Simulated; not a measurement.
Records of electronic-structure calculations.

```
Is V3GeB antiperovskite a stable metal?
1.0
     4.03039    0.00000    0.00000
     0.00000    4.03039    0.00000
     0.00000    0.00000    4.03039
Ge V B
1 3 1
Direct
  0.00000 0.00000 0.00000
  0.50000 0.50000 0.00000
  0.50000 0.00000 0.50000
  0.00000 0.50000 0.50000
  0.50000 0.50000 0.50000
# method: DFT PBE, scalar-relativistic, plane waves, PAW; PAW set soft_1
# program: unnamed code
# settings of one run: cutoff 420 eV, 6×6×6 k-mesh, Methfessel-Paxton occupations, smearing width 0.2 eV, 2×2×2 q-mesh, PAW set soft 1
# cost: 5 runs, 9.5 min in all on 4 threads of Arm Neoverse N1, shared host (the runs of this entry)
# notes: The structure was built from a prototype and need not be the compound’s stable phase. This run has no spin polarisation, although V can carry a moment. The program’s warnings: vibrations at or below zero. The structure is a hand-built model. The structure was built by hand as an ordered model, and its stability against other phases was not tested.
# phonon run of the rows without a label of their own: PBE, q 2×2×2, k 6×6×6
# softest mode on the q mesh: -162 cm⁻¹ at q = (0.5, 0, 0.5)
# highest frequency, solved or plainly interpolated: 787 cm⁻¹
```

[Logs are printed without paths, hosts, clocks, repeated set-up lines and the standing remarks that a program may print on its own settings, such as how far it seeks lower states.]

[Hosts, paths, dates, database ids (printed as entryN), source tags and the programs' standing remarks are cut or masked in the printed files.]
